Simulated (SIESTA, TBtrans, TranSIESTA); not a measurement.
# 5 atomic layers of ZnSe(001), Se-terminated, between Ag(100) leads (relaxed at zero bias, lead layers held): electron transport, first of a series, part 2 of 4

Aim: the trend of the conductance over a series that starts from 5 atomic layers of ZnSe(001), Se-terminated, between Ag(100) leads (relaxed at zero bias, lead layers held). The current runs along the third cell vector; the first and last atoms are layers of the leads.

SIESTA 5.4.2 and TBtrans 5.4.2; PBE, numerical atomic orbitals (DZP), PseudoDojo norm-conserving files converted to PSML; Green functions with half-infinite leads (the session's first sound run).

So far. Step 2 (Relaxation with the leads held): The path lists 7 of the run's 8 geometries; the energy of the last one is missing from the table. From the first geometry to the last the energy changes by -0.130 eV.

## (3) One principal layer of the lead

This step: PBE, numerical atomic orbitals (DZP), PseudoDojo norm-conserving files converted to PSML; periodic bulk run (SIESTA 5.4.2).

System of this step: principal layer of the lead. The cell holds 8 atoms: 8 Ag. Cell: a = 4.150 Å, b = 4.150 Å, c = 8.300 Å, α = 90.0°, β = 90.0°, γ = 90.0°. The structure's axis is c.

First the electrode alone: a periodic run of one principal layer, saved for the self-energies. Its Fermi level is the reference for all that follows.

Input file ELEC.fdf:

```
SystemLabel ELEC
NumberOfAtoms 8
NumberOfSpecies 3
%block ChemicalSpeciesLabel
  1 47 Ag
  2 34 Se
  3 30 Zn
%endblock ChemicalSpeciesLabel
LatticeConstant 1.0 Ang
%block LatticeVectors
  4.150000 0.000000 0.000000
  0.000000 4.150000 0.000000
  0.000000 0.000000 8.300000
%endblock LatticeVectors
AtomicCoordinatesFormat Ang
%block AtomicCoordinatesAndAtomicSpecies
  0.000000 0.000000 1.037500 1
  2.075000 2.075000 1.037500 1
  2.075000 0.000000 3.112500 1
  0.000000 2.075000 3.112500 1
  0.000000 0.000000 5.187500 1
  2.075000 2.075000 5.187500 1
  2.075000 0.000000 7.262500 1
  0.000000 2.075000 7.262500 1
%endblock AtomicCoordinatesAndAtomicSpecies
XC.Functional GGA
XC.Authors PBE
PAO.BasisSize DZP
PAO.EnergyShift 0.01 Ry
PAO.SplitNorm 0.15
Mesh.Cutoff 300 Ry
ElectronicTemperature 300 K
Spin non-polarized
MaxSCFIterations 200
SCF.MustConverge true
SCF.DM.Tolerance 0.0001
SCF.H.Tolerance 0.001 eV
SCF.Mixer.Method Pulay
SCF.Mixer.Weight 0.05
SCF.Mixer.History 10
WriteMullikenPop 1
%block kgrid.MonkhorstPack
  6 0 0 0.0
  0 6 0 0.0
  0 0 12 0.0
%endblock kgrid.MonkhorstPack
Diag.ParallelOverK true
TS.HS.Save true
TS.DE.Save true
```

Launch:

```console
$ OMP_NUM_THREADS=1 mpirun -n 4 siesta ELEC.fdf > s0.lead.out
```

Output:

```text
[set-up: chosen lines alone; mixer, timer, moment and ruler lines and repeats of a warning are left out throughout]
                           *  WELCOME TO SIESTA  *
reinit: Reading from file ELEC.fdf
reinit: System Label: ELEC
Semicore shell(s) with  8 electrons included in the valence for Ag
Semicore shell(s) with 10 electrons included in the valence for Se
Semicore shell(s) with  8 electrons included in the valence for Zn
%block PAO.Basis                 # Define Basis set
# WARNING: This information might be incomplete!
Ag                    5                    # Species label, number of l-shells
 n=4   0   1                         # n, l, Nzeta
   2.481
   1.000
 n=5   0   2                         # n, l, Nzeta
   6.899      5.057
   1.000      1.000
 n=4   1   1                         # n, l, Nzeta
   2.799
   1.000
 n=5   1   1                         # n, l, Nzeta
   6.899
   1.000
 n=4   2   2                         # n, l, Nzeta
   4.369      2.859
   1.000      1.000
Se                    4                    # Species label, number of l-shells
 n=4   0   2                         # n, l, Nzeta
   4.566      3.195
   1.000      1.000
 n=4   1   2                         # n, l, Nzeta
   5.831      4.139
   1.000      1.000
 n=3   2   1                         # n, l, Nzeta
   2.360
   1.000
 n=4   2   1                         # n, l, Nzeta
   5.831
   1.000
Zn                    5                    # Species label, number of l-shells
 n=3   0   1                         # n, l, Nzeta
   2.063
   1.000
 n=4   0   2                         # n, l, Nzeta
   5.524      3.917
   1.000      1.000
 n=3   1   1                         # n, l, Nzeta
   2.281
   1.000
 n=4   1   1                         # n, l, Nzeta
   5.524
   1.000
 n=3   2   2                         # n, l, Nzeta
   3.525      2.132
   1.000      1.000
%endblock PAO.Basis
siesta: System type = bulk
initatomlists: Number of atoms, orbitals, and projectors:      8   152   144
redata: Spin configuration                          = none
redata: Mesh Cutoff                                 =   300.0000 Ry
redata: Max. number of SCF Iter                     =      200
Total number of electrons:   152.000000
siesta: k-grid: Number of k-points = 240
Attempting to read DM from file... Failed...
InitMesh: MESH = 48 x 48 x 90 = 207360
InitMesh: Mesh cutoff (required, used) =   300.000   324.961 Ry
[...]
iscf     Eharris(eV)        E_KS(eV)     FreeEng(eV)     dDmax    Ef(eV) dHmax(eV)
   scf:    1   -33626.765966   -33702.367965   -33702.377704  1.337438 -0.231572 13.179161
   scf:    2   -33720.193649   -33711.501987   -33711.512047  0.179377 -0.526206 11.363731
   scf:    3   -33748.043763   -33737.054961   -33737.061455  0.850529 -1.933627  0.555335
   scf:    4   -33736.408120   -33736.864621   -33736.870431  0.087527 -2.103785  1.002022
   scf:    5   -33737.217442   -33737.090571   -33737.097038  0.108393 -2.141066  0.178286
   scf:    6   -33737.091818   -33737.094392   -33737.100808  0.011917 -2.100508  0.074583
   scf:    7   -33737.095800   -33737.095522   -33737.101974  0.007305 -2.106330  0.007785
mix: Pulay -- inversion failed, > SVD [rank/size] 3 / 6
   scf:    8   -33737.095524   -33737.095523   -33737.101975  0.000057 -2.106058  0.007202
   scf:    9   -33737.095532   -33737.095528   -33737.101979  0.000145 -2.106015  0.005878
   scf:   10   -33737.095534   -33737.095531   -33737.101982  0.000119 -2.105980  0.004802
   scf:   11   -33737.095535   -33737.095533   -33737.101983  0.000097 -2.105953  0.003923
   scf:   12   -33737.095536   -33737.095535   -33737.101985  0.000100 -2.105977  0.003268
   scf:   13   -33737.095541   -33737.095539   -33737.101987  0.000335 -2.105829  0.000022
   scf:   14   -33737.095539   -33737.095539   -33737.101987  0.000000 -2.105829  0.000021
SCF Convergence by DM+H criterion
max |DM_out - DM_in|         :     0.0000002941
max |H_out - H_in|      (eV) :     0.0000211428
SCF cycle converged after 14 iterations
[...]
siesta: E_KS(eV) =           -33737.0955
[...]
Max    0.000479    constrained
[...]
siesta: Final energy (eV):
siesta:  Band Struct. =   -4818.943454
siesta:       Kinetic =   11528.622797
siesta:       Hartree =    7948.866836
siesta:         Edftu =       0.000000
siesta:       Eso     =       0.000000
siesta:    Ext. field =       0.000000
siesta:         Exch. =   -4763.548441
siesta:         Corr. =    -275.729129
siesta:     Bulk bias =       0.000000
siesta:   Exch.-corr. =   -5039.277570
siesta:  Ion-electron =  -28027.602796
siesta:       Ion-ion =  -20147.704805
siesta:       Ekinion =       0.000000
siesta: D3 dispersion =       0.000000
siesta:         Total =  -33737.095539
siesta:         Fermi =      -2.105829
[...]
WARNING: BASIS_ENTHALPY and BASIS_HARRIS_ENTHALPY files are deprecated. They will be removed in future releases.
[...]
Mulliken Atomic Populations:
Atom #   charge [q] valence [e]  Species
     1    -0.000000   19.000000  Ag
     2     0.000000   19.000000  Ag
     3    -0.000000   19.000000  Ag
     4     0.000000   19.000000  Ag
     5    -0.000000   19.000000  Ag
     6     0.000000   19.000000  Ag
     7    -0.000000   19.000000  Ag
     8     0.000000   19.000000  Ag
--------------------
 Total     0.000000
[...]
Job completed
Job completed
```

Elapsed: 27 s, on 4 MPI ranks of Arm Neoverse V1, shared host; peak memory 0.83 GiB.

Numbers from this step:

| Property | Result |
| --- | --- |
| free energy | -33737.1020 eV |
| Fermi energy | -2.106 eV |
| orbitals | 152 |
| largest coupling past the next principal layer | 0 eV |

SIESTA lists orbital radii in bohr. The longest on the lead's atoms, 6.90 bohr, is 3.65 Å, so two such orbitals overlap up to 7.30 Å; the nearest atoms of layers two apart are 10.58 Å apart. The projectors of the pseudopotentials let the Hamiltonian reach a little farther than the overlap.

The open system couples each principal layer to its neighbours alone. The stored Hamiltonian has no element past the next layer.

## (4) The junction at zero bias, 31 atoms, case layers 5

This step: PBE, numerical atomic orbitals (DZP), PseudoDojo norm-conserving files converted to PSML; periodic run of the junction (SIESTA 5.4.2).

System of this step: 5 atomic layers of ZnSe(001), Se-terminated, between Ag(100) leads as built, then relaxed. The cell holds 31 atoms: 26 Ag, 3 Se and 2 Zn. Its edges and angles: a = 4.150 Å, b = 4.150 Å, c = 34.072 Å, α = 90.0°, β = 90.0°, γ = 90.0°. Regions: left electrode layer, 8 atoms (8 Ag); scattering region, 15 atoms (10 Ag, 3 Se and 2 Zn); right electrode layer, 8 atoms (8 Ag). The structure's axis is c.

The junction runs as a periodic cell, and its Hamiltonian is saved for the transmission.

Input file DEV.fdf:

```
SystemLabel DEV
NumberOfAtoms 31
NumberOfSpecies 3
%block ChemicalSpeciesLabel
  1 47 Ag
  2 34 Se
  3 30 Zn
%endblock ChemicalSpeciesLabel
LatticeConstant 1.0 Ang
%block LatticeVectors
  4.150000 0.000000 0.000000
  0.000000 4.150000 0.000000
  0.000000 0.000000 34.072025
%endblock LatticeVectors
AtomicCoordinatesFormat Ang
%block AtomicCoordinatesAndAtomicSpecies
  0.000000 0.000000 1.037500 1
  2.075000 2.075000 1.037500 1
  2.075000 0.000000 3.112500 1
  0.000000 2.075000 3.112500 1
  0.000000 0.000000 5.187500 1
  2.075000 2.075000 5.187500 1
  2.075000 0.000000 7.262500 1
  0.000000 2.075000 7.262500 1
  -0.000000 -0.000000 9.299968 1
  2.075000 2.075000 9.304204 1
  2.075000 0.000000 11.269551 1
  -0.000000 2.075000 11.443450 1
  0.000000 0.000000 13.242158 2
  2.075000 -0.000000 14.644189 3
  2.075000 2.075000 15.996858 2
  -0.000000 2.075000 17.343516 3
  -0.000000 -0.000000 18.757587 2
  2.075000 0.000000 20.556711 1
  0.000000 2.075000 20.730157 1
  0.000000 0.000000 22.702283 1
  2.075000 2.075000 22.698672 1
  2.075000 -0.000000 24.750966 1
  -0.000000 2.075000 24.752436 1
  0.000000 0.000000 26.809525 1
  2.075000 2.075000 26.809525 1
  2.075000 0.000000 28.884525 1
  0.000000 2.075000 28.884525 1
  0.000000 0.000000 30.959525 1
  2.075000 2.075000 30.959525 1
  2.075000 0.000000 33.034525 1
  0.000000 2.075000 33.034525 1
%endblock AtomicCoordinatesAndAtomicSpecies
XC.Functional GGA
XC.Authors PBE
PAO.BasisSize DZP
PAO.EnergyShift 0.01 Ry
PAO.SplitNorm 0.15
Mesh.Cutoff 300 Ry
ElectronicTemperature 300 K
Spin non-polarized
MaxSCFIterations 200
SCF.MustConverge true
SCF.DM.Tolerance 0.0001
SCF.H.Tolerance 0.001 eV
SCF.Mixer.Method Pulay
SCF.Mixer.Weight 0.05
SCF.Mixer.History 10
WriteMullikenPop 1
%block kgrid.MonkhorstPack
  6 0 0 0.0
  0 6 0 0.0
  0 0 2 0.0
%endblock kgrid.MonkhorstPack
%block TS.Elecs
  Left
  Right
%endblock TS.Elecs
%block TS.Elec.Left
  HS ELEC.TSHS
  DM-init bulk
  chemical-potential Left
  semi-inf-direction -A3
  electrode-position 1
  bulk true
  Eta 0.0001 eV
  Out-of-core true
  tbt.Out-of-core false
%endblock TS.Elec.Left
%block TS.Elec.Right
  HS ELEC.TSHS
  DM-init bulk
  chemical-potential Right
  semi-inf-direction +A3
  electrode-position end -1
  bulk true
  Eta 0.0001 eV
  Out-of-core true
  tbt.Out-of-core false
%endblock TS.Elec.Right
%block TS.ChemPots
  Left
  Right
%endblock TS.ChemPots
%block TS.ChemPot.Left
  mu V/2
  contour.eq
    begin
      C-Left
      T-Left
    end
%endblock TS.ChemPot.Left
%block TS.Contour.C-Left
  part circle
  from -150.0 eV + V/2 to -10 kT + V/2
  points 40
  method g-legendre
%endblock TS.Contour.C-Left
%block TS.Contour.T-Left
  part tail
  from prev to inf
  points 10
  method g-fermi
%endblock TS.Contour.T-Left
%block TS.ChemPot.Right
  mu -V/2
  contour.eq
    begin
      C-Right
      T-Right
    end
%endblock TS.ChemPot.Right
%block TS.Contour.C-Right
  part circle
  from -150.0 eV - V/2 to -10 kT - V/2
  points 40
  method g-legendre
%endblock TS.Contour.C-Right
%block TS.Contour.T-Right
  part tail
  from prev to inf
  points 10
  method g-fermi
%endblock TS.Contour.T-Right
TS.Elecs.Neglect.Principal true
TS.Contours.Eq.Pole 2.5 eV
%block TS.Contours.nEq
  neq
%endblock TS.Contours.nEq
%block TS.Contour.nEq.neq
  part line
  from -|V|/2 - 5 kT to |V|/2 + 5 kT
  delta 0.02 eV
  method mid-rule
%endblock TS.Contour.nEq.neq
Diag.ParallelOverK true
SaveElectrostaticPotential true
DM.UseSaveDM true
SolutionMethod diagon
TS.HS.Save true
```

Launch:

```console
$ OMP_NUM_THREADS=1 mpirun -n 4 siesta DEV.fdf > s0.scf0.out
```

Output:

```text
[set-up: chosen lines alone; mixer, timer, moment and ruler lines and repeats of a warning are left out throughout]
                           *  WELCOME TO SIESTA  *
reinit: Reading from file DEV.fdf
reinit: System Label: DEV
Semicore shell(s) with  8 electrons included in the valence for Ag
Semicore shell(s) with 10 electrons included in the valence for Se
Semicore shell(s) with  8 electrons included in the valence for Zn
# WARNING: This information might be incomplete!
siesta: System type = bulk
initatomlists: Number of atoms, orbitals, and projectors:     31   586   558
redata: Spin configuration                          = none
redata: Mesh Cutoff                                 =   300.0000 Ry
redata: Max. number of SCF Iter                     =      200
Total number of electrons:   582.000000
siesta: k-grid: Number of k-points = 46
Attempting to read DM from file... Failed...
InitMesh: MESH = 48 x 48 x 360 = 829440
InitMesh: Mesh cutoff (required, used) =   300.000   308.540 Ry
[...]
iscf     Eharris(eV)        E_KS(eV)     FreeEng(eV)     dDmax    Ef(eV) dHmax(eV)
   scf:    1  -130404.693196  -130747.874104  -130747.904676  1.475225 -0.256906 35.456789
   scf:    2  -130849.483485  -130804.790113  -130804.810624  0.221572 -0.691774 27.262451
   scf:    3  -130837.718922  -130826.455880  -130826.478785  0.126509 -0.830548 23.076353
   scf:    4  -130907.005606  -130876.484006  -130876.505567  0.308404 -1.508613 25.159755
   scf:    5  -130914.676960  -130897.436378  -130897.452676  0.204808 -1.798033 21.072015
   scf:    6  -130913.110013  -130907.369975  -130907.384952  0.180505 -2.018404 14.963853
   scf:    7  -130911.219878  -130909.903088  -130909.919009  0.051115 -2.076522 10.965460
   scf:    8  -130911.927552  -130912.060820  -130912.077892  0.066065 -2.121428  1.184722
   scf:    9  -130912.162151  -130912.131917  -130912.148595  0.013375 -2.118830  1.129359
   scf:   10  -130911.998267  -130912.100729  -130912.116885  0.019141 -2.149095  1.516605
   scf:   11  -130912.054306  -130912.137563  -130912.154634  0.012119 -2.165551  0.927537
   scf:   12  -130912.167726  -130912.160989  -130912.177792  0.020514 -2.191963  0.637605
   scf:   13  -130912.160191  -130912.164067  -130912.181009  0.004002 -2.199718  0.293695
   scf:   14  -130912.166039  -130912.168094  -130912.184872  0.009530 -2.207885  0.391280
   scf:   15  -130912.171038  -130912.170131  -130912.186980  0.006801 -2.223413  0.055423
   scf:   16  -130912.170240  -130912.170224  -130912.187089  0.000503 -2.224262  0.017267
   scf:   17  -130912.170255  -130912.170240  -130912.187106  0.000176 -2.224601  0.014209
   scf:   18  -130912.170340  -130912.170297  -130912.187164  0.000943 -2.226288  0.005713
   scf:   19  -130912.170307  -130912.170303  -130912.187170  0.000189 -2.226652  0.004848
   scf:   20  -130912.170305  -130912.170304  -130912.187172  0.000158 -2.226877  0.003050
   scf:   21  -130912.170306  -130912.170305  -130912.187173  0.000048 -2.226941  0.002901
   scf:   22  -130912.170308  -130912.170307  -130912.187174  0.000107 -2.227063  0.001598
   scf:   23  -130912.170308  -130912.170307  -130912.187175  0.000080 -2.227070  0.001050
   scf:   24  -130912.170307  -130912.170307  -130912.187175  0.000018 -2.227079  0.000982
SCF Convergence by DM+H criterion
max |DM_out - DM_in|         :     0.0000177362
max |H_out - H_in|      (eV) :     0.0009817370
SCF cycle converged after 24 iterations
[...]
siesta: E_KS(eV) =          -130912.1703
[...]
Max    0.122567    constrained
[...]
siesta: Final energy (eV):
siesta:  Band Struct. =  -19092.888884
siesta:       Kinetic =   48953.034487
siesta:       Hartree =   51201.222199
siesta:         Edftu =       0.000000
siesta:       Eso     =       0.000000
siesta:    Ext. field =       0.000000
siesta:         Exch. =  -18521.608533
siesta:         Corr. =   -1061.609221
siesta:     Bulk bias =       0.000000
siesta:   Exch.-corr. =  -19583.217754
siesta:  Ion-electron = -153966.787155
siesta:       Ion-ion =  -57516.422084
siesta:       Ekinion =       0.000000
siesta: D3 dispersion =       0.000000
siesta:         Total = -130912.170307
siesta:         Fermi =      -2.227079
siesta: Atomic forces (eV/Ang):
siesta:      1   -0.000000    0.000000    0.040187
siesta:      2    0.000000    0.000000    0.027364
siesta:      3   -0.000000   -0.000000   -0.031418
siesta:      4    0.000000   -0.000000   -0.023542
siesta:      5   -0.000000    0.000000    0.026221
siesta:      6   -0.000000    0.000000   -0.027563
siesta:      7    0.000000   -0.000000   -0.114234
siesta:      8   -0.000000   -0.000000   -0.114141
siesta:      9    0.000000    0.000000    0.078760
siesta:     10   -0.000000   -0.000000    0.000989
siesta:     11    0.000000   -0.000000    0.009155
siesta:     12   -0.000000    0.000000   -0.032395
siesta:     13    0.000000   -0.000000   -0.122567
siesta:     14   -0.000000   -0.000000   -0.038750
siesta:     15    0.000000   -0.000000   -0.011263
siesta:     16   -0.000000    0.000000    0.096939
siesta:     17   -0.000000    0.000000    0.083182
siesta:     18    0.000000    0.000000    0.036592
siesta:     19    0.000000   -0.000000   -0.008620
siesta:     20    0.000000    0.000000   -0.057082
siesta:     21    0.000000    0.000000    0.015778
siesta:     22   -0.000000   -0.000000    0.038430
siesta:     23   -0.000000    0.000000    0.027252
siesta:     24    0.000000    0.000000    0.011955
siesta:     25    0.000000   -0.000000    0.066552
siesta:     26    0.000000    0.000000    0.030990
siesta:     27    0.000000   -0.000000    0.038487
siesta:     28    0.000000    0.000000   -0.036569
siesta:     29    0.000000   -0.000000   -0.023524
siesta:     30    0.000000   -0.000000    0.004023
siesta:     31    0.000000   -0.000000    0.001416
siesta: ----------------------------------------
siesta:    Tot    0.000000    0.000000   -0.007397
[...]
WARNING: BASIS_ENTHALPY and BASIS_HARRIS_ENTHALPY files are deprecated. They will be removed in future releases.
[...]
Mulliken Atomic Populations:
Atom #   charge [q] valence [e]  Species
     1    -0.001230   19.001230  Ag
     2     0.000936   18.999064  Ag
     3    -0.001075   19.001075  Ag
     4    -0.000832   19.000832  Ag
     5     0.002160   18.997840  Ag
     6     0.004559   18.995441  Ag
     7    -0.000589   19.000589  Ag
     8    -0.008813   19.008813  Ag
     9    -0.024455   19.024455  Ag
    10    -0.040331   19.040331  Ag
    11    -0.039795   19.039795  Ag
    12     0.107239   18.892761  Ag
    13    -0.283748   16.283748  Se
    14     0.522557   19.477443  Zn
    15    -0.475649   16.475649  Se
    16     0.522042   19.477958  Zn
    17    -0.282705   16.282705  Se
    18     0.106296   18.893704  Ag
    19    -0.038792   19.038792  Ag
    20    -0.022426   19.022426  Ag
    21    -0.038798   19.038798  Ag
    22    -0.009445   19.009445  Ag
    23    -0.001023   19.001023  Ag
    24     0.000535   18.999465  Ag
    25     0.002890   18.997110  Ag
    26     0.000072   18.999928  Ag
    27    -0.000076   19.000076  Ag
    28    -0.001187   19.001187  Ag
    29     0.000995   18.999005  Ag
    30     0.000351   18.999649  Ag
    31     0.000341   18.999659  Ag
--------------------
 Total    -0.000000
[...]
Job completed
Job completed
```

It took 4.8 min on 4 MPI ranks; peak memory 1.3 GiB.

Numbers from this step:

```yaml
free_energy: -130912.1872 eV
fermi_energy: -2.227 eV
orbitals: 586
lead_step: -0.01849 eV
```

This run is periodic; the leads' self-energies come in only at the next step. Counted from each run's Fermi level, the end layer's on-site energies lie 0.018 eV from those of the bulk electrode, a small step on average.

(Continued in part 3 of 4.)

[Logs are printed without paths, hosts, clocks, repeated set-up lines and the standing remarks that a program may print on its own settings, such as how far it seeks lower states.]

[Hosts, paths, dates, database ids (printed as entryN), source tags and the programs' standing remarks are cut or masked in the printed files.]

[The hand estimate by Mott's formula is printed only where it lies within 25 % of the full integral.]
